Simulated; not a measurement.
Entries from a set of simulations; values are calculated unless marked as measured.

```xyz
5
Lattice="4.437 0.000 0.000 0.000 4.437 0.000 0.000 0.000 4.437" Properties=species:S:1:pos:R:3 pbc="T T T" subject="Mg3SnO (built on the sites of a database entry of Sr3SnO): relaxing the cell for a phonon run" method="DFT RPBE, scalar-relativistic, plane waves, PAW" program="unnamed code" settings_of_one_run="cutoff 420 eV, 8×8×8 k-mesh, Methfessel-Paxton occupations, smearing width 0.2 eV" cost="4 runs, 9 s in all on 8 threads of Intel Xeon Platinum 8375C at 2.90GHz (Ice Lake), shared host (the runs of this entry)" notes="The structure was built from a prototype and need not be the compound’s stable phase. Spin-orbit coupling is left out, which can matter for the heavy elements here. The starting cell was built on a prototype and not taken from a measurement, so the phase need not exist." space_group_after_relaxation_within_0p01_a="Pm-3m" lattice_constant_a="4.437 Å" lattice_constant_b="4.437 Å" lattice_constant_c="4.437 Å" volume_per_atom="17.5 Å³"
Mg    0.000    2.219    2.219
Mg    2.219    0.000    2.219
Mg    2.219    2.219    0.000
Sn    0.000    0.000    0.000
O     2.219    2.219    2.219
```

[Logs are printed without paths, hosts, clocks, repeated set-up lines and the standing remarks that a program may print on its own settings, such as how far it seeks lower states.]

[Hosts, paths, dates, database ids (printed as entryN), source tags and the programs' standing remarks are cut or masked in the printed files.]
